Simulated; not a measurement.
Planning a run of the program on WSeS (2H monolayer (Janus)). The input:

```yaml
crystal:
  lattice:
    - [3.2071974962, 0.0, 0.0]
    - [-1.6035987481, 2.7775145067, 0.0]
    - [0.0, 0.0, 29.7]
  atoms:
    - { symbol: W, position: [0.3333333333, 0.6666666667, 0.5029145149] }
    - { symbol: S, position: [0.6666666667, 0.3333333333, 0.5545391362] }
    - { symbol: Se, position: [0.6666666667, 0.3333333333, 0.4454608638] }
  periodic: [true, true, false]
kpoints:
  mp_grid: { grid: [6, 6, 1] }
hamiltonian:
  xc: pbesol
  pseudopotentials: { kind: paw, paw: { folder: soft_1 }, xc_functional: pbe }
scf:
  occupations: { method: fixed }
gw:
  n_empty_bands: 942
  ecut_chi: 135.0
  qp_bands: [v2, c2]
  qp_kpoints: band_edges
  screening: { model: contour_deformation }
```

```sh
dft run input.yaml --threads 8 --pin off --max-ram 17510MiB --backend cpu --events-out ev --progress --plain --runs-dir out
```

Question: Estimate wall time and host memory on 8 threads of AMD EPYC 9B14 (Zen 4), shared host.

It took 8.1 min; on shared hardware allow 4.1 min to 16 min. Peak host memory was 15 GiB. The sizes that set the cost: 5259 plane waves a state, 7 irreducible k points, 960 bands summed, 855 plane waves in the screening and 11 SCF cycles.

The screening grows as filled bands × empty bands × pairs of k points, times the square of the screening basis for the matrix.

[Paths, hosts, dates, memory and timing lines, banners, echoed tables and standing remarks are left out of the program output.]

[Logs are printed without paths, hosts, clocks, repeated set-up lines and the standing remarks that a program may print on its own settings, such as how far it seeks lower states.]

[Runs of the session that timed out or met a known fault of the program may be left out.]

[Cells called generated may have been cut or substituted from an entry of the Crystallography Open Database or the Materials Project.]

[Hosts, paths, dates, database ids (printed as entryN), source tags and the programs' standing remarks are cut or masked in the printed files.]
